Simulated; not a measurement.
# Lattice dynamics of CdC2 (built on the sites of a database entry of MgC2), part 2 of 3

How does CdC2 (built on the sites of a database entry of MgC2) vibrate, and is this structure a minimum?

DFT PBE, scalar-relativistic, plane waves, norm-conserving pseudopotentials.

So far. Step 4 (Tight relaxation): The largest force component left is 0.093 meV/Å and the pressure is 0.000 GPa, within the tolerances set. The cell now holds 15.49 Å³/atom. The relaxed cell has a = 3.965, c = 5.913 Å (conventional setting).

The structure was built from a prototype and need not be the compound's stable phase.

### Step 5. Linear response at the zone centre

The zone centre comes first: it holds the modes that light can see, as far as symmetry allows. The response to a homogeneous field gives the Born charges and the dielectric tensor.

The input, input.yaml:

```yaml
crystal:
  lattice:
    - [3.9651099776, 0.0, 0.0]
    - [0.0, 3.9651099776, 0.0]
    - [0.0, 0.0, 5.9125324408]
  atoms:
    - { symbol: Cd, position: [0.5, 0.5, 0.0] }
    - { symbol: Cd, position: [0.0, 0.0, 0.5] }
    - { symbol: C, position: [0.8884665355, 0.8884665355, 0.0] }
    - { symbol: C, position: [0.6115334645, 0.3884665355, 0.5] }
    - { symbol: C, position: [0.1115334645, 0.1115334645, 0.0] }
    - { symbol: C, position: [0.3884665355, 0.6115334645, 0.5] }
kpoints:
  mp_grid: { grid: [8, 8, 4] }
hamiltonian:
  xc: pbe
  pseudopotentials: { kind: nc }
scf:
  occupations: { method: fixed }
output:
  eigenvalues: true
phonons:
  method: dfpt
  dielectric: true
  rigid_motions: translations
```

Started as:

```console
$ dft run input.yaml --threads 8 --pin off --max-ram 14336MiB --backend cpu --events-out ev --progress --plain --runs-dir out
```

Numbers of over 12 decimals in the logs are rounded to 6 here.

Log:

```text
[...]
Crystal: 6 atoms, lattice volume = 92.957 Å³
Basis set: ecut = 1115.666836 eV, 7829 PW (Γ), exchange–correlation on 96×96×144 points (8 copies of the dense FFT grid, shifted against one another)
Bands: 34, of which v1, the nominal top of the filled ones, is band 28 counted from 1 (27 counted from 0)
Symmetry: 16 space group operations
k-points: 132 of 256 (irreducible under 1 space group operation, time reversal used)
[...]
SCF iter   1: F=—  HF=-10187.797281 eV  |F-HF|=—  |Δ(HF+E_count)|=         —  Δρ=9.88e-2  dr2=9.43e0  ethr=3.10e-3  ⟨swp⟩=5.0  Hψ=17508  notcnv=0  defer=477
[...]
SCF iter  10: F=-10184.453607 eV  HF=-10184.453607 eV  |F-HF|=5.46e-12  |Δ(HF+E_count)|=  8.93e-10  Δρ=2.51e-7  dr2=6.10e-11  ethr=1.00e-12  ⟨swp⟩=19.9  Hψ=39532  notcnv=0
SCF 1 converged in 10 iterations: F = -10184.453607 eV  dr2 = 6.10e-11
DFPT response loops at Γ: preconditioner auto → Resta (q_TF=auto, 2.507 Å⁻¹)  ε∞=4.4 (no band partly filled); β = 1.00, the filter's whole step (`scf.mixing.beta` (0.50) is not read by the response loops at its default; to damp them type it under 1.00, their step now; it binds the ground state too); Broyden in place of MSR1
── the response to a field inside a basis, on 8×8×4 k-points: an SCF that follows is theirs, and a resumed run solves both again ──
Bands: 29, of which v1, the nominal top of the filled ones, is band 28 counted from 1 (27 counted from 0)
k-points: 20 of 256
[...]
Eigensolver: Dense (20 Hₖ)
SCF iter   1: F=—  HF=-10184.394602 eV  |F-HF|=—  |Δ(HF+E_count)|=         —  Δρ=3.83e-4  dr2=1.57e-5  ethr=1.00e-1
[...]
SCF iter   3: F=-10184.394647 eV  HF=-10184.394647 eV  |F-HF|=3.47e-8  |Δ(HF+E_count)|=   1.29e-5  Δρ=1.68e-5  dr2=9.57e-8  ethr=7.75e-9
SCF 1 converged in 3 iterations: F = -10184.394647 eV  dr2 = 9.57e-8
[...]
SCF converged after 10 iterations
Free energy (F): -10184.453607 eV
[...]
Internal energy: -10184.453607 eV  (E = F + TS)
E sigma→0 (E₀):  -10184.453607 eV
Fermi energy:    7.147601 eV
[...]
--- Band table (eV; the first three rows and the last of 132) ---
  k-point 0: bands = [... 24 lower, 4.6241, 5.8156, 5.8156, 5.9844, 10.7764, 11.9425, 13.0396, 13.0396, ... 2 higher]
  k-point 1: bands = [... 24 lower, 5.3487, 5.7957, 5.7957, 6.2257, 10.9057, 11.7130, 12.8846, 12.8846, ... 2 higher]
  k-point 2: bands = [... 24 lower, 5.7747, 5.7747, 6.2061, 6.2061, 11.2628, 11.2628, 12.7505, 12.7505, ... 2 higher]
  k-point 131: bands = [... 24 lower, 4.1777, 4.1777, 6.7827, 6.7827, 11.8799, 11.8799, 12.0157, 12.0157, ... 2 higher]
--- Phonons (Γ-DFPT): 4 representative perturbations + reference, on 132 of 256 k-points (Σ response iterations 14) ---
  k mesh reduced under 1 symmetry operation, with k and −k counted as one. Each operation leaves every solved perturbation unchanged. A smaller set is not considered because the run solves the response to a homogeneous field
  ASR residual: 4.512e-4 → 0.000e0 eV/Å²; symmetrization residual: 3.432e-6 eV/Å²
  ASR residual per site (eV/Å²): 4.51e-4 4.51e-4 1.32e-4 1.32e-4 1.32e-4 1.32e-4
  Γ frequencies (cm⁻¹): -79.60 -79.60 -64.06 0.00 0.00 0.00 45.48 60.92 60.92 252.69 252.69 286.65 366.25 373.46 453.54 453.54 1946.97 1948.06
  ε∞ (high-frequency dielectric tensor):
        5.127209     0.000000     0.000000
        0.000000     5.127209     0.000000
        0.000000     0.000000     4.217124
  softest optical mode at Γ: -79.60 cm⁻¹; the repairs (sum rule, projections) moved no ω² at Γ by more than (2.10 cm⁻¹)²
  Born effective charges Z* (e; rows j = field, columns β = displacement):
    site 0:
         2.38037   -0.22148    0.00000
        -0.22148    2.38037    0.00000
         0.00000    0.00000    2.34278
    site 1:
         2.38037    0.22148    0.00000
         0.22148    2.38037    0.00000
         0.00000    0.00000    2.34278
    site 2:
        -1.19019    0.15814    0.00000
         0.15814   -1.19019    0.00000
         0.00000    0.00000   -1.17139
    site 3:
        -1.19019   -0.15814    0.00000
        -0.15814   -1.19019    0.00000
         0.00000    0.00000   -1.17139
    site 4:
        -1.19019    0.15814    0.00000
         0.15814   -1.19019    0.00000
         0.00000    0.00000   -1.17139
    site 5:
        -1.19019   -0.15814    0.00000
        -0.15814   -1.19019    0.00000
         0.00000    0.00000   -1.17139
  Z* charge neutrality: 1.539e-4 e pre-enforcement
  solved inside a basis spanned on kpoints, on 8×8×4 k-points, its susceptibility summed on 10×10×6: ε∞ is read to err by 1.7e-2, Z* by 2.4e-2 e (field_mesh: kpoints solves on kpoints); Z* is corrected for what the basis lacks
  optical modes at Γ without the LO–TO term, one row a degenerate level:
      ω (cm⁻¹)  modes    IR ((D/Å)²/amu)
        -79.60      2            15.8845
        -64.06      1            12.7954
         45.48      1             0.0000
         60.92      2             1.3713
        252.69      2             0.0000
        286.65      1             0.0000
        366.25      1             0.0000
        373.46      1             0.0000
        453.54      2             9.5875
       1946.97      1             0.0000
       1948.06      1             0.0000
  optical modes at Γ + LO–TO along q̂ = [1.0000, 0.0000, 0.0000]:
      ω (cm⁻¹)  modes    IR ((D/Å)²/amu)
        -79.60      1             7.9423
        -64.06      1            12.7954
         45.48      1             0.0000
         51.35      1             0.0721
         60.92      1             0.6856
        170.79      1             6.6478
        252.69      2             0.0000
        286.65      1             0.0000
[...]
optical modes at Γ + LO–TO along q̂ = [0.0000, 1.0000, 0.0000]:
      ω (cm⁻¹)  modes    IR ((D/Å)²/amu)
[...]
1948.06      1             0.0000
  optical modes at Γ + LO–TO along q̂ = [0.0000, 0.0000, 1.0000]:
      ω (cm⁻¹)  modes    IR ((D/Å)²/amu)
        -79.60      2            15.8845
         45.48      1             0.0000
         60.92      2             1.3713
        252.69      2             0.0000
        255.96      1            12.7954
        286.65      1             0.0000
        366.25      1             0.0000
        373.46      1             0.0000
        453.54      2             9.5875
       1946.97      1             0.0000
       1948.06      1             0.0000
```

Wall time 83 s (8 threads of Intel Xeon 6975P-C (Granite Rapids), shared host); peak memory 6 GiB; 10 min of CPU time.

This step gave:

- sum-rule residual before enforcement: 4.51e-4 eV/Å²
- miss of the charge sum rule: 1.54e-4 e
- estimated error of the dielectric tensor: 0.01745
- estimated error of the Born charges: 0.02359 e
- point group: 4/mmm
- highest optical mode at the zone centre (no LO-TO term): 1948 cm⁻¹
- lowest optical zone-centre mode: -79.6 cm⁻¹
- mean high-frequency dielectric constant: 4.824
- largest Born charge (third of the trace): 2.368 e
- top of the zone-centre spectrum with the field: 1948 cm⁻¹

Without the LO-TO term. Patterns of degenerate modes are one choice out of their space. The modes at Γ (shares of kinetic energy by element, %) (negative means imaginary):

| mode | frequency (cm⁻¹) | symmetry | Cd % | C % |
| --- | --- | --- | --- | --- |
| 1 | -79.6 | Eu | 35 | 65 |
| 2 | -79.6 | Eu | 35 | 65 |
| 3 | -64.1 | A2u | 18 | 82 |
| 4 | 0.0 | acoustic | 82 | 18 |
| 5 | 0.0 | acoustic | 82 | 18 |
| 6 | 0.0 | acoustic | 82 | 18 |
| 7 | 45.5 | B1u | 98 | 2 |
| 8 | 60.9 | Eu | 66 | 34 |
| 9 | 60.9 | Eu | 66 | 34 |
| 10 | 252.7 | Eg | 0 | 100 |
| 11 | 252.7 | Eg | 0 | 100 |
| 12 | 286.6 | B1u | 2 | 98 |
| 13 | 366.2 | B1g | 0 | 100 |
| 14 | 373.5 | A2g | 0 | 100 |
| 15 | 453.5 | Eu | 17 | 83 |
| 16 | 453.5 | Eu | 17 | 83 |
| 17 | 1947.0 | A1g | 0 | 100 |
| 18 | 1948.1 | B2g | 0 | 100 |

Displacements in mode 2 (-79.6 cm⁻¹), the largest set to 1:
```
Cd1  0.33 -0.31  0.00
Cd2 -0.13  0.05  0.00
C3  -0.97  1.00  0.00
C4   0.01  0.23  0.00
C5  -0.97  1.00  0.00
C6   0.01  0.23  0.00
```

Displacements in mode 17 (1947.0 cm⁻¹), the largest set to 1:
```
Cd1  0.00  0.00  0.00
Cd2  0.00  0.00  0.00
C3   1.00  1.00  0.00
C4  -1.00  1.00  0.00
C5  -1.00 -1.00  0.00
C6   1.00 -1.00  0.00
```

Optical modes at the zone centre, without and with the macroscopic field of the longitudinal modes; each column is sorted by frequency, so a row need not hold one and the same mode. Modes with and without the field, by row:

| rank among optical modes | no field (cm⁻¹) | q along (1, 0, 0) (cm⁻¹) | q along (0, 0, 1) (cm⁻¹) |
| --- | --- | --- | --- |
| 1 | -79.6 | -79.6 | -79.6 |
| 2 | -79.6 | -64.1 | -79.6 |
| 3 | -64.1 | 45.5 | 45.5 |
| 4 | 45.5 | 51.4 | 60.9 |
| 5 | 60.9 | 60.9 | 60.9 |
| 6 | 60.9 | 170.8 | 252.7 |
| 7 | 252.7 | 252.7 | 252.7 |
| 8 | 252.7 | 252.7 | 256 |
| 9 | 286.6 | 286.6 | 286.6 |
| 10 | 366.2 | 366.2 | 366.2 |
| 11 | 373.5 | 373.5 | 373.5 |
| 12 | 453.5 | 453.5 | 453.5 |
| 13 | 453.5 | 481 | 453.5 |
| 14 | 1947 | 1947 | 1947 |
| 15 | 1948 | 1948 | 1948 |

Born charge (rows field, columns displacement) (e), principal values of the symmetric part by kind of site:

| atom | atoms with these values | low | middle | high | mean |
| --- | --- | --- | --- | --- | --- |
| Cd1 | 2 | 2.16 | 2.34 | 2.60 | 2.37 |
| C3 | 4 | -1.35 | -1.17 | -1.03 | -1.18 |

In full for Cd1:

```
 2.38 -0.22  0.00
-0.22  2.38  0.00
 0.00  0.00  2.34
```

High-frequency dielectric tensor:

```
5.13 0.00 0.00
0.00 5.13 0.00
0.00 0.00 4.22
```

Transverse modes; imaginary modes are left out. Lines of the infrared spectrum (strongest = 100):

| position (cm⁻¹) | relative intensity |
| --- | --- |
| 46 | 0.0 |
| 61 | 14 |
| 253 | 0.0 |
| 287 | 0.0 |
| 366 | 0.0 |
| 374 | 0.0 |
| 454 | 100 |
| 1947 | 0.0 |
| 1948 | 0.0 |

Before it was imposed, the acoustic sum rule was missed by 4.5e-4 eV/Å² and the charge sum rule by 1.5e-4 e. Small misses are needed for a sound result but don't prove that mesh and cutoff are converged. The lowest optical mode is imaginary, 79.6i cm⁻¹, so the energy falls along it.

### Step 6. The dispersion

Stability and thermal properties need the whole zone. Linear response on a 2×2×2 q mesh gives force constants as far as a supercell of that size would, and the tensors from the zone-centre run are typed in so that the long-range dipole term is interpolated apart.

input.yaml, the sections that differ from step 5:

```yaml
phonons:
  method: dfpt
  qmesh: [2, 2, 2]
  temperatures: { t_max: 1000, t_step: 50 }
  qpath:
    path:
      - [[0.0, 0.0, 0.0], [0.0, 0.5, 0.0], [0.5, 0.5, 0.0], [0.0, 0.0, 0.0], [0.0, 0.0, 0.5], [0.0, 0.5, 0.5], [0.5, 0.5, 0.5], [0.0, 0.0, 0.5]]
      - [[0.0, 0.5, 0.0], [0.0, 0.5, 0.5]]
      - [[0.5, 0.5, 0.0], [0.5, 0.5, 0.5]]
    npoints: 10
  non_analytic_term:
    high_frequency_dielectric_tensor: [[5.1272, 0.0, 0.0], [0.0, 5.1272, 0.0], [0.0, 0.0, 4.2171]]
    born_effective_charges:
      - { species: Cd, tensor: [[2.3804, -0.2215, 0.0], [-0.2215, 2.3804, 0.0], [0.0, 0.0, 2.3428]] }
      - { species: Cd, tensor: [[2.3804, 0.2215, 0.0], [0.2215, 2.3804, 0.0], [0.0, 0.0, 2.3428]] }
      - { species: C, tensor: [[-1.1902, 0.1581, 0.0], [0.1581, -1.1902, 0.0], [0.0, 0.0, -1.1714]] }
      - { species: C, tensor: [[-1.1902, -0.1581, 0.0], [-0.1581, -1.1902, 0.0], [0.0, 0.0, -1.1714]] }
      - { species: C, tensor: [[-1.1902, 0.1581, 0.0], [0.1581, -1.1902, 0.0], [0.0, 0.0, -1.1714]] }
      - { species: C, tensor: [[-1.1902, -0.1581, 0.0], [-0.1581, -1.1902, 0.0], [0.0, 0.0, -1.1714]] }
    source: "zone-centre run at this cell"
# crystal, kpoints, hamiltonian, scf, output: as in step 5
```

Log:

```text
Warning: phonons: the dynamical matrix that this run interpolates holds no multipole term above the dipole-dipole one, and a site of this crystal is no centre of inversion, so its interpolated transverse optical and acoustic branches and sound speeds can stay off near Gamma, and the density of states and the thermodynamics with them. What a run solves at a wave vector of phonons.qpoints, Gamma apart, where the deck admits one, is free of this, and under fd what a larger phonons.supercell samples
[...]
Crystal: 6 atoms, lattice volume = 92.957 Å³
Basis set: ecut = 1115.666836 eV, 7829 PW (Γ), exchange–correlation on 96×96×144 points (8 copies of the dense FFT grid, shifted against one another)
Bands: 34, of which v1, the nominal top of the filled ones, is band 28 counted from 1 (27 counted from 0)
Symmetry: 16 space group operations
k-points: 45 of 256
[...]
SCF iter   1: F=—  HF=-10187.797289 eV  |F-HF|=—  |Δ(HF+E_count)|=         —  Δρ=9.88e-2  dr2=9.43e0  ethr=3.10e-3  ⟨swp⟩=5.0  Hψ=5964  notcnv=0  defer=156
[...]
SCF iter  11: F=-10184.453607 eV  HF=-10184.453607 eV  |F-HF|=3.64e-12  |Δ(HF+E_count)|=  2.36e-11  Δρ=4.48e-8  dr2=1.86e-12  ethr=1.00e-12  ⟨swp⟩=17.3  Hψ=11550  notcnv=0
SCF 1 converged in 11 iterations: F = -10184.453607 eV  dr2 = 1.86e-12
NSCF: frozen V_eff on 45 k-points
[...]
DFPT response loops at q = (0, 0, 0) (fractional): preconditioner auto → Resta (q_TF=auto, 2.507 Å⁻¹)  ε∞=4.4 (no band partly filled); β = 1.00, the filter's whole step (`scf.mixing.beta` (0.50) is not read by the response loops at its default; to damp them type it under 1.00, their step now; it binds the ground state too); Broyden in place of MSR1
[...]
SCF converged after 11 iterations
Free energy (F): -10184.453607 eV
[...]
Internal energy: -10184.453607 eV  (E = F + TS)
E sigma→0 (E₀):  -10184.453607 eV
Fermi energy:    7.147603 eV
[...]
--- Band table (eV; the first three rows and the last of 45) ---
  k-point 0: bands = [... 24 lower, 4.6241, 5.8157, 5.8157, 5.9844, 10.7764, 11.9425, 13.0396, 13.0396, ... 2 higher]
  k-point 1: bands = [... 24 lower, 5.3487, 5.7957, 5.7957, 6.2257, 10.9057, 11.7130, 12.8846, 12.8846, ... 2 higher]
  k-point 2: bands = [... 24 lower, 5.7747, 5.7747, 6.2061, 6.2061, 11.2628, 11.2628, 12.7505, 12.7505, ... 2 higher]
  k-point 44: bands = [... 24 lower, 4.1777, 4.1777, 6.7827, 6.7827, 11.8799, 11.8799, 12.0157, 12.0157, ... 2 higher]
--- Phonons (Γ-DFPT): 4 representative perturbations + reference (Σ response iterations 13) ---
  ASR residual: 5.957e-5 → 0.000e0 eV/Å²; symmetrization residual: 3.660e-6 eV/Å²
  ASR residual per site (eV/Å²): 5.96e-5 5.96e-5 8.85e-6 8.85e-6 8.85e-6 8.85e-6
[...]
--- Phonons (arbitrary-q DFPT): 6 irreducible q on the 2×2×2 mesh ---
  q = [0.0000, 0.0000, 0.0000] (star 1, of the zone-centre solve; hermiticity 1.62e-7, symmetrization 3.77e-15): -79.60 -79.60 -64.06 -0.00 -0.00 0.00 45.48 60.92 60.92 252.69 252.69 286.65 366.25 373.46 453.54 453.54 1946.97 1948.06
  q = [0.0000, 0.0000, -0.5000] (star 1, 4 solved perturbations in 330 linear systems a pass and spin channel, the states on 102 of 256 k-point pairs; hermiticity 4.32e-8, symmetrization 6.61e-13, the responses' own estimated error 5.0e-5 eV/Å²): -82.70 -82.70 31.75 31.75 41.46 41.46 55.41 55.41 254.45 254.45 270.65 270.65 369.80 369.80 454.10 454.10 1947.50 1947.50
  q = [0.0000, -0.5000, 0.0000] (star 2, 6 solved perturbations on 102 of 256 k-point pairs; hermiticity 6.63e-8, symmetrization 1.38e-13, the responses' own estimated error 4.8e-5 eV/Å²): -12.64 -12.64 61.69 61.69 131.75 131.75 194.44 194.44 227.10 227.10 287.94 287.94 341.66 341.66 418.56 418.56 1948.83 1948.83
[...]
sum rule: each row above includes the acoustic sum rule's correction from the zone centre's row sums; it moved no ω² by more than (0.59 cm⁻¹)²
  mesh force constants: q→R imaginary residual 3.43e-18; ASR residual 5.957e-5 → 0.000e0 eV/Å²; symmetrization residual 4.974e-14 eV/Å²
  interpolated dispersion: 94 rows × 18 modes
  density of states and harmonic sums: on the 16×16×12 q-mesh, interpolated from the force constants of a 2×2×2 supercell (with the dipole–dipole term of supplied tensors)
  largest difference from the sums on the solved wave vectors: F 1.64e-1 eV, S 2.30e-4 and C_V 6.59e-5 eV/K
  zero-point energy: 0.445515 eV/cell   skipped modes (ω ≤ 0): 324, of them read as no rigid motion or as one in doubt: 321 (9.840e-1 modes/cell left out, lowest -82.70 cm⁻¹)   left out of the sums: 5.47e-2 of the cell's modes: C_V's classical limit lies that fraction below 3 k_B per atom; for a crystal, a wire or a layer, F and S can be off by more, and a phonons.interpolated_qmesh denser along its periods is the remedy for the sampling
```

Run time: 3.1 min. Hardware: 8 threads; peak memory 3.2 GiB.

This step gave:

| Item | Value |
| --- | --- |
| sum-rule residual before enforcement | 5.96e-5 eV/Å² |
| lowest frequency on the path | -82.70 cm⁻¹ |
| highest frequency on the path or at a solved wavevector | 1950 cm⁻¹ |
| lowest mode on the q mesh (acoustic modes at Γ apart) | -82.7 cm⁻¹ |

Frequencies (cm⁻¹) solved at each irreducible wavevector; negative means imaginary. Frequencies by wavevector, by row:

| q in reciprocal lattice units | star | mode 1 | mode 2 | mode 3 | mode 4 | mode 16 | mode 17 | mode 18 |
| --- | --- | --- | --- | --- | --- | --- | --- | --- |
| 0 0 0 | 1 | -79.6 | -79.6 | -64.1 | 0 | 453.5 | 1947 | 1948 |
| 0 0 -0.5 | 1 | -82.7 | -82.7 | 31.8 | 31.8 | 454.1 | 1948 | 1948 |
| 0 -0.5 0 | 2 | -12.6 | -12.6 | 61.7 | 61.7 | 418.6 | 1949 | 1949 |
| 0 -0.5 -0.5 | 2 | 21.3 | 21.3 | 71.2 | 71.2 | 418.4 | 1949 | 1949 |
| -0.5 -0.5 0 | 1 | -22.5 | -22.5 | 43.8 | 43.8 | 473.9 | 1945 | 1945 |
| -0.5 -0.5 -0.5 | 1 | 47.1 | 47.1 | 54.5 | 54.5 | 474.2 | 1945 | 1945 |

(Continued in part 3 of 3.)

[Logs are printed without paths, hosts, clocks, repeated set-up lines and the standing remarks that a program may print on its own settings, such as how far it seeks lower states.]

[Hosts, paths, dates, database ids (printed as entryN), source tags and the programs' standing remarks are cut or masked in the printed files.]
